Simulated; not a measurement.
# TaAgPd in the AlB2 type: lattice stability ahead of a resistivity run

Question: is the lattice of TaAgPd in the AlB2 type stable, and if so, what are its coupling constant and resistivity?

Program: an electronic-structure code. Level of theory: DFT PBEsol, scalar-relativistic, plane waves, PAW; PAW set soft_1. Results are calculated unless marked as measured.

The structure was built from a prototype and need not be the compound's stable phase.

## 1. Set-up

The structure is hexagonal, space group P-6m2 (No. 187). The conventional cell has a = 3.801 Å, b = 3.801 Å, c = 3.991 Å, α = 90.00°, β = 90.00°, γ = 120.00°. Nearest to Ta lie 6 Pd at 2.97 Å and 6 Ag at 2.97 Å. Nearest to Ag lie 3 Pd at 2.19 Å and 6 Ta at 2.97 Å. Nearest to Pd lie 3 Ag at 2.19 Å and 6 Ta at 2.97 Å. Farther neighbours are not listed.

## 2. Rough relaxation

The start is far from rest, so a relaxation with loose thresholds does the first part.

File input.yaml:

```yaml
crystal:
  lattice:
    - [3.80143, 0.0, 0.0]
    - [-1.90071, 3.29213, 0.0]
    - [0.0, 0.0, 3.9915]
  atoms:
    - { symbol: Ta, position: [0.0, 0.0, 0.0] }
    - { symbol: Ag, position: [0.33333333, 0.66666667, 0.5] }
    - { symbol: Pd, position: [0.66666667, 0.33333333, 0.5] }
kpoints:
  mp_grid: { grid: [6, 6, 6] }
hamiltonian:
  xc: pbesol
  pseudopotentials: { kind: paw, paw: { folder: soft_1 }, xc_functional: pbe }
scf:
  occupations: { method: gaussian, width: 0.1 }
output:
  forces: true
  stress: true
  eigenvalues: true
relax:
  adjacent_minimum: "off"
  f_tol: 0.05
  max_steps: 80
  cell: { stress_tol: 0.5 }
```

Run with:

```sh
$ dft run input.yaml --threads 4 --pin off --max-ram 12288MiB --backend cpu --events-out ev --progress --plain --runs-dir out
```

Numbers of over 12 decimals in the logs are rounded to 6 here.

Log:

```text
The last accepted step is kept in <dir> (removed where the run ends without a failure and the disk answers)
Engine: dft, x86_64-unknown-linux-gnu
Pseudopotentials: kind: paw
Pseudopotential: Ta, paw, valence charge 13, recommended cutoff 420 eV (normal), soft_1/Ta.paw
Pseudopotential: Ag, paw, valence charge 19, recommended cutoff 420 eV (normal), soft_1/Ag.paw
Pseudopotential: Pd, paw, valence charge 18, recommended cutoff 420 eV (normal), soft_1/Pd.paw
Functional definition: PBEsol
  exchange = pbesol_x
  correlation = pbesol_c
Crystal: 3 atoms, lattice volume = 49.953 Å³
Basis set: ecut = 420 eV, 985 PW (Γ), exchange–correlation on 54×54×54 points (8 copies of the dense FFT grid, shifted against one another)
Bands: 30, of which v1, the nominal top of the filled ones, is band 25 counted from 1 (24 counted from 0)
Symmetry: 12 space group operations
Space group: P-6m2 (ITA 187), of the structure as read, at distance tolerance 3.7e-5 Å
k-points: 28 of 216 (time reversal used)
Non-local potential: Ta, projectors of the file, l = 0: 3, l = 1: 2, l = 2: 2, l = 3: 1
Non-local potential: Ag, projectors of the file, l = 0: 3, l = 1: 2, l = 2: 2, l = 3: 1
Non-local potential: Pd, projectors of the file, l = 0: 2, l = 1: 2, l = 2: 2, l = 3: 1
PAW form: soft (Blöchl's): semilocal exchange-correlation on the pseudo side does not see the compensation charge
PAW frozen core: Ta, regenerated for the run's functional, and the local potential with it (the file was generated under x = pbe(κ = 0.804, μ = 0.219515), c = pbe(β = 0.066725))
PAW frozen core: Ag, regenerated for the run's functional, and the local potential with it (the file was generated under x = pbe(κ = 0.804, μ = 0.219515), c = pbe(β = 0.066725))
PAW frozen core: Pd, regenerated for the run's functional, and the local potential with it (the file was generated under x = pbe(κ = 0.804, μ = 0.219515), c = pbe(β = 0.066725))
PAW one-centre angular grid: Ta, 590 points (default); XC on 64 Gauss nodes
PAW one-centre angular grid: Ag, 590 points (default); XC on 64 Gauss nodes
PAW one-centre angular grid: Pd, 590 points (default); XC on 64 Gauss nodes
Initial density: superposition of atomic densities (chi_scale 0.1, normalization cell, long waves kept (reshape's long-wave potential 0.00 eV rms))
Initial wavefunctions: pseudopotential atomic-orbital guess
Functional: x = pbesol(κ = 0.804, μ = 0.123457), c = pbesol(β = 0.046)
SCF iter   1: F=—  HF=-24244.122316 eV  |F-HF|=—  |Δ(HF+E_count)|=         —  Δρ=4.11e-1  dr2=1.65e2  ethr=3.10e-3  ⟨swp⟩=4.1  Hψ=2742  notcnv=0
preconditioner: auto → Kerker (q_TF=auto, 2.729 Å⁻¹)  [metal: Δε(μ)=0.051 eV  Ē_g=5.913 eV  σ=0.100 eV  W_gap=0.27  n_scr=20 (ndim 8)  ℏωp=26.8 eV  f_vac=0.000  D(μ)=4.94/eV (n_scr^D=70)]
SCF iter   2: F=—  HF=-24234.546864 eV  |F-HF|=—  |Δ(HF+E_count)|=    9.58e0  Δρ=1.90e-1  dr2=3.78e1  ethr=3.10e-3  ⟨swp⟩=3.0  Hψ=1944  notcnv=0  defer=6
SCF iter   3: F=—  HF=-24231.475768 eV  |F-HF|=—  |Δ(HF+E_count)|=    3.07e0  Δρ=4.24e-2  dr2=1.97e0  ethr=3.10e-3  ⟨swp⟩=2.7  Hψ=1549  notcnv=0  defer=6
SCF iter   4: F=—  HF=-24231.232867 eV  |F-HF|=—  |Δ(HF+E_count)|=   2.43e-1  Δρ=1.75e-2  dr2=3.45e-1  ethr=3.10e-3  ⟨swp⟩=2.1  Hψ=1098  notcnv=0  defer=2
SCF iter   5: F=—  HF=-24231.180710 eV  |F-HF|=—  |Δ(HF+E_count)|=   5.22e-2  Δρ=5.86e-3  dr2=3.94e-2  ethr=6.90e-4  ⟨swp⟩=1.7  Hψ=930  notcnv=0  defer=3
SCF iter   6: F=—  HF=-24231.174322 eV  |F-HF|=—  |Δ(HF+E_count)|=   6.39e-3  Δρ=1.83e-3  dr2=3.19e-3  ethr=7.88e-5  ⟨swp⟩=1.6  Hψ=916  notcnv=0  defer=3
SCF iter   7: F=—  HF=-24231.173943 eV  |F-HF|=—  |Δ(HF+E_count)|=   3.80e-4  Δρ=3.94e-4  dr2=1.07e-4  ethr=6.38e-6  ⟨swp⟩=1.8  Hψ=920  notcnv=0  defer=3
SCF iter   8: F=—  HF=-24231.173921 eV  |F-HF|=—  |Δ(HF+E_count)|=   2.14e-5  Δρ=9.22e-5  dr2=3.77e-6  ethr=2.15e-7  ⟨swp⟩=2.1  Hψ=1175  notcnv=0  defer=3
SCF iter   9: F=—  HF=-24231.173906 eV  |F-HF|=—  |Δ(HF+E_count)|=   1.56e-5  Δρ=4.08e-5  dr2=1.05e-6  ethr=7.53e-9  ⟨swp⟩=2.0  Hψ=1459  notcnv=0  defer=3
SCF iter  10: F=-24231.173906 eV  HF=-24231.173906 eV  |F-HF|=2.93e-8  |Δ(HF+E_count)|=   2.01e-7  Δρ=7.93e-6  dr2=4.28e-8  ethr=2.00e-10  ⟨swp⟩=3.8  Hψ=3373  notcnv=0
SCF 1 converged in 10 iterations: F = -24231.173906 eV  dr2 = 4.28e-8
  greatest PAW one-centre occupation: 1.001 electrons in one spin orbital (limit 2), on the Ag atom at site 1 (counted from 0), in its partial waves of l = 0
relax step   1: F+E_penalty+E_count = -24231.17390550 eV  Δ(F+E_penalty+E_count) = +0.000e0 eV  max|allowed force component| = 1.380e-16 eV/Å  Δτ_max = 0.0000 Å  P = +36.884 GPa  Ω = 49.953 Å³  (10 SCF iters, dr2 threshold 1.00e-7 eV, accepted)
Crystal: 3 atoms, lattice volume = 53.863 Å³
Basis set: ecut = 420 eV, 1057 PW (Γ), exchange–correlation on 54×54×54 points (8 copies of the dense FFT grid, shifted against one another)
Initial density: handed on by an earlier stage of this run
Initial wavefunctions: those handed on with the density
iter 1 solved again at ethr=1.07e-3 eV; its pass at ethr=3.10e-3 eV (dr2=5.35e-1 eV) is discarded
SCF iter   1: F=—  HF=-24232.761024 eV  |F-HF|=—  |Δ(HF+E_count)|=         —  Δρ=2.00e-2  dr2=5.38e-1  ethr=1.07e-3  ⟨swp⟩=1.0  Hψ=4427  notcnv=0
preconditioner: auto → Kerker (q_TF=auto, 2.695 Å⁻¹)  [metal: Δε(μ)=0.023 eV  Ē_g=6.231 eV  σ=0.100 eV  W_gap=0.13  n_scr=20 (ndim 8)  ℏωp=25.8 eV  f_vac=0.000  D(μ)=5.21/eV (n_scr^D=70)]
SCF iter   2: F=—  HF=-24232.702273 eV  |F-HF|=—  |Δ(HF+E_count)|=   5.88e-2  Δρ=1.00e-2  dr2=1.47e-1  ethr=1.07e-3  ⟨swp⟩=1.4  Hψ=852  notcnv=0
SCF iter   3: F=—  HF=-24232.678894 eV  |F-HF|=—  |Δ(HF+E_count)|=   2.34e-2  Δρ=1.66e-3  dr2=2.11e-3  ethr=2.94e-4  ⟨swp⟩=1.5  Hψ=920  notcnv=0
SCF iter   4: F=—  HF=-24232.678538 eV  |F-HF|=—  |Δ(HF+E_count)|=   3.55e-4  Δρ=5.27e-4  dr2=1.48e-4  ethr=4.21e-6  ⟨swp⟩=2.1  Hψ=1158  notcnv=0
SCF iter   5: F=—  HF=-24232.678453 eV  |F-HF|=—  |Δ(HF+E_count)|=   8.52e-5  Δρ=1.63e-4  dr2=2.03e-5  ethr=2.96e-7  ⟨swp⟩=2.4  Hψ=1368  notcnv=0
SCF iter   6: F=—  HF=-24232.678449 eV  |F-HF|=—  |Δ(HF+E_count)|=   3.54e-6  Δρ=5.51e-5  dr2=1.88e-6  ethr=4.07e-8  ⟨swp⟩=2.0  Hψ=1159  notcnv=0
SCF iter   7: F=-24232.678449 eV  HF=-24232.678449 eV  |F-HF|=1.23e-7  |Δ(HF+E_count)|=   3.12e-7  Δρ=1.66e-5  dr2=1.79e-7  ethr=6.00e-10  ⟨swp⟩=5.5  Hψ=3224  notcnv=0
SCF 2 converged in 7 iterations: F = -24232.678449 eV  dr2 = 1.79e-7
[...]
relax step   5: F+E_penalty+E_count = -24234.90524170 eV  Δ(F+E_penalty+E_count) = -6.389e-1 eV  max|allowed force component| = 1.735e-17 eV/Å  Δτ_max = 0.0000 Å  P = -0.550 GPa  Ω = 51.606 Å³  energy of the carried Pulay correction = -1.306e-3 eV  (7 SCF iters, dr2 threshold 3.00e-7 eV, accepted)
relax step   6: F+E_penalty+E_count = -24235.49661485 eV  Δ(F+E_penalty+E_count) = -5.914e-1 eV  max|allowed force component| = 3.701e-17 eV/Å  Δτ_max = 0.0000 Å  P = -0.156 GPa  Ω = 49.940 Å³  energy of the carried Pulay correction = -6.655e-4 eV  (7 SCF iters, dr2 threshold 3.00e-7 eV, accepted)
relax step   7: F+E_penalty+E_count = -24236.03366880 eV  Δ(F+E_penalty+E_count) = -5.371e-1 eV  max|allowed force component| = 2.005e-17 eV/Å  Δτ_max = 0.0000 Å  P = +1.693 GPa  Ω = 48.160 Å³  energy of the carried Pulay correction = +5.701e-5 eV  (7 SCF iters, dr2 threshold 3.00e-7 eV, accepted)
relax step   8: F+E_penalty+E_count = -24236.36226351 eV  Δ(F+E_penalty+E_count) = -3.286e-1 eV  max|allowed force component| = 3.469e-17 eV/Å  Δτ_max = 0.0000 Å  P = +4.911 GPa  Ω = 46.587 Å³  energy of the carried Pulay correction = +7.008e-4 eV  (6 SCF iters, dr2 threshold 3.00e-7 eV, accepted)
relax step   9: F+E_penalty+E_count = -24236.39855827 eV  Δ(F+E_penalty+E_count) = -3.629e-2 eV  max|allowed force component| = 1.927e-17 eV/Å  Δτ_max = 0.0000 Å  P = -2.082 GPa  Ω = 47.864 Å³  energy of the carried Pulay correction = +1.948e-5 eV  (6 SCF iters, dr2 threshold 3.00e-7 eV, accepted)
relax step  10: F+E_penalty+E_count = -24236.40023756 eV  Δ(F+E_penalty+E_count) = -1.679e-3 eV  max|allowed force component| = 3.701e-17 eV/Å  Δτ_max = 0.0000 Å  P = +0.950 GPa  Ω = 47.207 Å³  energy of the carried Pulay correction = +3.372e-4 eV  (6 SCF iters, dr2 threshold 3.00e-7 eV, accepted)
relax step  11: F+E_penalty+E_count = -24236.40167142 eV  Δ(F+E_penalty+E_count) = -1.434e-3 eV  max|allowed force component| = 3.701e-17 eV/Å  Δτ_max = 0.0000 Å  P = +0.001 GPa  Ω = 47.421 Å³  energy of the carried Pulay correction = +2.387e-4 eV  (6 SCF iters, dr2 threshold 3.00e-7 eV, accepted)
relax step  12: F+E_penalty+E_count = -24236.46535906 eV  Δ(F+E_penalty+E_count) = -6.369e-2 eV  max|allowed force component| = 2.544e-17 eV/Å  Δτ_max = 0.0000 Å  P = +2.298 GPa  Ω = 47.421 Å³  stress off target by 3.39e0 GPa  SCF on the basis re-selected at this cell (its energy is not comparable with the rows above)  (6 SCF iters)
relax step  13: F+E_penalty+E_count = -24236.47218531 eV  Δ(F+E_penalty+E_count) = -6.826e-3 eV  max|allowed force component| = 6.939e-17 eV/Å  Δτ_max = 0.0000 Å  P = +0.357 GPa  Ω = 47.884 Å³  energy of the carried Pulay correction = -1.905e-4 eV  (6 SCF iters, dr2 threshold 3.00e-7 eV, accepted)
iter 1 solved again at ethr=1.01e-8 eV; its pass at ethr=3.10e-3 eV (dr2=5.05e-6 eV) is discarded
SCF iter   1: F=—  HF=-24236.472354 eV  |F-HF|=—  |Δ(HF+E_count)|=         —  Δρ=7.55e-5  dr2=8.56e-8  ethr=1.01e-8  ⟨swp⟩=3.0  Hψ=5039  notcnv=0
preconditioner: auto → none  [metal: Δε(μ)=0.054 eV  Ē_g=6.866 eV  σ=0.100 eV  W_gap=0.28  n_scr=8 (ndim 8)  ℏωp=27.4 eV  f_vac=0.000  D(μ)=2.50/eV (n_scr^D=26)]
SCF iter   2: F=—  HF=-24236.472356 eV  |F-HF|=—  |Δ(HF+E_count)|=   1.78e-6  Δρ=3.75e-5  dr2=2.01e-8  ethr=1.71e-10  ⟨swp⟩=2.6  Hψ=1479  notcnv=0
iter 3 did not close the SCF: its close was put off for the readings that it lacked (scf_convergence_deferred on its scf_iter line)
SCF iter   3: F=-24236.472356 eV  HF=-24236.472356 eV  |F-HF|=5.42e-10  |Δ(HF+E_count)|=   1.14e-7  Δρ=4.54e-6  dr2=2.23e-9  ethr=4.02e-11  ⟨swp⟩=2.0  Hψ=969  notcnv=0
iter 4 did not close the SCF: its close was put off for the readings that it lacked (scf_convergence_deferred on its scf_iter line)
SCF iter   4: F=-24236.472356 eV  HF=-24236.472356 eV  |F-HF|=1.46e-11  |Δ(HF+E_count)|=  7.28e-10  Δρ=5.05e-7  dr2=1.69e-11  ethr=4.46e-12  ⟨swp⟩=2.0  Hψ=1411  notcnv=0
iter 5 did not close the SCF: its close was put off for the readings that it lacked (scf_convergence_deferred on its scf_iter line)
SCF iter   5: F=-24236.472356 eV  HF=-24236.472356 eV  |F-HF|=7.28e-12  |Δ(HF+E_count)|=  1.46e-11  Δρ=6.10e-8  dr2=1.44e-12  ethr=1.00e-12  ⟨swp⟩=1.0  Hψ=840  notcnv=0
iter 6 did not close the SCF: its close was put off for the readings that it lacked (scf_convergence_deferred on its scf_iter line)
SCF iter   6: F=-24236.472356 eV  HF=-24236.472356 eV  |F-HF|=0.00e0  |Δ(HF+E_count)|=    0.00e0  Δρ=1.44e-8  dr2=4.87e-14  ethr=1.00e-12  ⟨swp⟩=1.0  Hψ=840  notcnv=0
SCF iter   7: F=-24236.472356 eV  HF=-24236.472356 eV  |F-HF|=3.64e-12  |Δ(HF+E_count)|=  7.28e-12  Δρ=3.70e-9  dr2=1.60e-15  ethr=1.00e-12  ⟨swp⟩=1.0  Hψ=1792  notcnv=0
SCF 14 converged in 7 iterations: F = -24236.472356 eV  dr2 = 1.60e-15
relax step  14: F+E_penalty+E_count = -24236.47235580 eV  Δ(F+E_penalty+E_count) = -1.705e-4 eV  max|allowed force component| = 5.320e-17 eV/Å  Δτ_max = 0.0000 Å  P = +0.355 GPa  Ω = 47.884 Å³  stress off target by 4.95e-1 GPa  SCF on the basis re-selected at this cell (its energy is not comparable with the rows above)  (7 SCF iters)
basis re-selected at this cell: Δ(F+E_penalty+E_count) = -1.705e-4 eV, ΔP = -0.002 GPa vs the last step (what re-selecting the basis moved, of the pressure what is left beyond the Pulay correction that the steps carried, after the strain that the cell walked since its last selection, with what the two solves' SCF thresholds leave and, on support functions, any second-order correction that the steps lacked; it is no m [...]
SCF converged after 7 iterations
Free energy (F): -24236.472356 eV
Harris-Foulkes:  -24236.472356 eV  (|F-HF|=3.64e-12)
Internal energy: -24236.459848 eV  (E = F + TS)
E sigma→0 (E₀):  -24236.466102 eV
Entropy (-TS):   -0.012508 eV (-4.169 meV/atom)
Fermi energy:    19.513924 eV
--- Per-component energies (eV) ---
  E_band       = -454.668567
  E_kinetic    = 1307.939772
  E_local      = -4624.364375  (includes V_loc(G=0)·N_el)
  E_nonlocal   = 395.363000
  E_hartree    = 2052.223748
  E_xc         = -616.295276
  E_vxc        = -611.517836  (∫ρ·V_xc dr)
  E_paw        = -15811.097906  (= ΣΔE_a)
  E_vpaw       = -1026.537319  (= ΣTr[D̂ρ^β])
  E_aug_tail   = 0.000695  (compensation charges beyond the density's cutoff)
  E_ewald      = -6941.068485
  E_core_change = 0.838978  (= ΣΔE_core)
  E_smearing   = -0.012508  (= −TS)
  E_closure    = 0.000000  (closes the sum)
  Σ components = -24236.472356   (vs F -24236.472356, Δ=0.00e0)
--- Forces (eV/Å), atoms counted from 1 ---
  atom   1  Ta    -0.00000000     0.00000000     0.00000000
  atom   2  Ag     0.00000000    -0.00000000     0.00000000
  atom   3  Pd    -0.00000000     0.00000000     0.00000000
  max |Σ_I F_I| component: 3.47e-17 eV/Å
--- Stress (GPa, compression-positive) ---
        0.494955       0.000000       0.000000
        0.000000       0.494955       0.000000
        0.000000       0.000000       0.074936
  P = ⅓ Tr σ = 0.3549 GPa (3.549 kbar)
--- Band table (eV; the first three rows and the last of 28) ---
  k-point 0: bands = [... 21 lower, 17.6187, 17.7932, 17.7932, 18.2241, 18.2241, 23.7824, 23.7824, 25.4372, ... 1 higher]
  k-point 1: bands = [... 21 lower, 17.0587, 17.0587, 18.8793, 19.4633, 19.4633, 22.3048, 22.3048, 25.6306, ... 1 higher]
  k-point 2: bands = [... 21 lower, 16.2953, 17.4750, 20.8991, 20.8991, 21.3059, 21.3059, 21.5151, 26.2108, ... 1 higher]
  k-point 27: bands = [... 21 lower, 17.8729, 18.5087, 19.4464, 19.7274, 19.9418, 21.8053, 22.8825, 24.5420, ... 1 higher]
--- Relaxed structure (12 steps of the walk, 12 accepted, 2 SCFs on fresh bases) ---
  F+E_penalty+E_count = -24236.47235580 eV   max|allowed force component| = 5.320e-17 eV/Å   (the final SCF, on the basis selected at the relaxed cell)
  cell:  # Å, volume = 47.8836 Å³
    - [4.521051, -3.433223550766632e-6, 0.0]
    - [-2.260522, 3.915346, 0.0]
    - [0.0, 0.0, 2.705065]
  atoms:
    - { symbol: Ta, position: [0, 0, 0.0] }
    - { symbol: Ag, position: [0.333333, 0.666667, 0.5] }
    - { symbol: Pd, position: [0.666667, 0.333333, 0.5] }
```

It took 6.1 s on 4 threads of AMD EPYC 9B45 (Zen 5), shared host; peak memory 0.48 GiB; 21 s of CPU time.

The steps of the relaxation:

```tsv
step	energy less that of the first step (eV)	largest force component (eV/Å)	pressure (GPa)	volume (Å³)
1	0.0000	0.0000	36.88	49.95
2	-1.5045	0.0000	10.68	53.86
3	-2.3749	0.0000	3.66	53.89
4	-3.0924	0.0000	0.40	53.02
5	-3.7313	0.0000	-0.55	51.61
6	-4.3227	0.0000	-0.16	49.94
7	-4.8598	0.0000	1.69	48.16
8	-5.1884	0.0000	4.91	46.59
9	-5.2247	0.0000	-2.08	47.86
10	-5.2263	0.0000	0.95	47.21
11	-5.2278	0.0000	0.00	47.42
12*	-5.2915	0.0000	2.30	47.42
13	-5.2983	0.0000	0.36	47.88
14*	-5.2984	0.0000	0.35	47.88
```

Relaxation steps marked * repeat the geometry before them on a plane-wave basis chosen anew for their cell, so energy and pressure can jump there.

The run keeps the 12 symmetry operations that it works with, so distortions that break them were not tested.

```tsv
cell as run	before	after	change
a (Å)	3.801	4.521	+18.9 %
b (Å)	3.801	4.521	+18.9 %
c (Å)	3.991	2.705	-32.2 %
volume (Å³/atom)	16.65	15.96	-4.1 %
```

Final coordinates:

```cif
data_structure
_symmetry_space_group_name_H-M 'P 1'
_symmetry_Int_Tables_number 1
_cell_length_a 4.5211
_cell_length_b 4.5211
_cell_length_c 2.7051
_cell_angle_alpha 90.000
_cell_angle_beta 90.000
_cell_angle_gamma 120.000
_cell_volume 47.88
loop_
_atom_site_label
_atom_site_type_symbol
_atom_site_fract_x
_atom_site_fract_y
_atom_site_fract_z
_atom_site_occupancy
Ta1 Ta 0.00000 0.00000 0.00000 1
Ag2 Ag 0.33333 0.66667 0.50000 1
Pd3 Pd 0.66667 0.33333 0.50000 1
```

Numbers from this step:

```
pressure          : 0.3549 GPa
volume per atom   : 15.96 Å³/atom
metallic on mesh  : yes
gap on the k-mesh : 0 eV
```

The largest force is now zero by symmetry and the largest stress component 0.49 GPa.

## 3. Relaxation

The structure is brought to rest under this functional.

input.yaml, the sections that differ from step 2:

```yaml
crystal:
  lattice:
    - [4.5210506986, -3.4332e-06, 0.0]
    - [-2.2605223761, 3.9153464734, 0.0]
    - [0.0, 0.0, 2.7050649282]
  atoms:
    - { symbol: Ta, position: [0.0, 0.0, 0.0] }
    - { symbol: Ag, position: [0.3333333333, 0.6666666667, 0.5] }
    - { symbol: Pd, position: [0.6666666667, 0.3333333333, 0.5] }
kpoints:
  mp_grid: { grid: [9, 9, 12] }
relax:
  adjacent_minimum: "off"
  f_tol: 0.005
  max_steps: 80
  cell: { stress_tol: 0.05 }
# hamiltonian, scf, output: as in step 2
```

Log:

```text
[the first part of the log is left out]
  E_paw        = -15810.966344  (= ΣΔE_a)
  E_vpaw       = -1026.326574  (= ΣTr[D̂ρ^β])
  E_aug_tail   = 0.000706  (compensation charges beyond the density's cutoff)
  E_ewald      = -6940.979490
  E_core_change = 0.838978  (= ΣΔE_core)
  E_smearing   = -0.009004  (= −TS)
  E_closure    = 0.000000  (closes the sum)
  Σ components = -24236.506264   (vs F -24236.506264, Δ=0.00e0)
[...]
--- Stress (GPa, compression-positive) ---
        0.005316       0.000000       0.000000
        0.000000       0.005316      -0.000000
        0.000000       0.000000      -0.004574
  P = ⅓ Tr σ = 0.0020 GPa (0.020 kbar)
--- Band table (eV; the first three rows and the last of 84) ---
[...]
--- Relaxed structure (3 steps of the walk, 3 accepted, 1 SCFs on fresh bases) ---
[...]
cell:  # Å, volume = 47.8821 Å³
    - [4.512563, -3.426732639752985e-6, 0]
    - [-2.256279, 3.907996, -1.3448879696915524e-19]
    - [0, 0, 2.715165]
  atoms:
    - { symbol: Ta, position: [0, 0, 0] }
    - { symbol: Ag, position: [0.333333, 0.666667, 0.500000] }
    - { symbol: Pd, position: [0.666667, 0.333333, 0.500000] }
```

It took 4.4 s on 4 threads; peak memory 0.56 GiB.

The steps of the relaxation:

```tsv
step	energy less that of the first step (eV)	largest force component (eV/Å)	pressure (GPa)	volume (Å³)
1	0.0000	0.0000	0.03	47.88
2	-0.0005	0.0000	-0.06	47.89
3	-0.0011	0.0000	0.00	47.88
4	-0.0011	0.0000	0.00	47.88
```

The log counts 1 steps on a newly chosen plane-wave basis, not all of them marked here; energy and pressure can jump at such steps.

```tsv
conventional cell, symmetrised	before	after	change
a (Å)	4.521	4.513	-0.2 %
b (Å)	4.521	4.513	-0.2 %
c (Å)	2.705	2.715	+0.4 %
volume (Å³/atom)	15.96	15.96	-0.0 %
```

The relaxed structure:

```xyz
3
Lattice="4.5126 0.0000 0.0000 -2.2563 3.9080 0.0000 0.0000 0.0000 2.7152" Properties=species:S:1:pos:R:3 pbc="T T T"
Ta    0.0000    0.0000    0.0000
Ag    0.0000    2.6053    1.3576
Pd    2.2563    1.3027    1.3576
```

This step gave:

```yaml
pressure: 0.002019 GPa
```

The largest force is now zero by symmetry and the largest stress component 0.0053 GPa.

(Part 1 of 3 ends here.)

[Logs are printed without paths, hosts, clocks, repeated set-up lines and the standing remarks that a program may print on its own settings, such as how far it seeks lower states.]

[Hosts, paths, dates, database ids (printed as entryN), source tags and the programs' standing remarks are cut or masked in the printed files.]
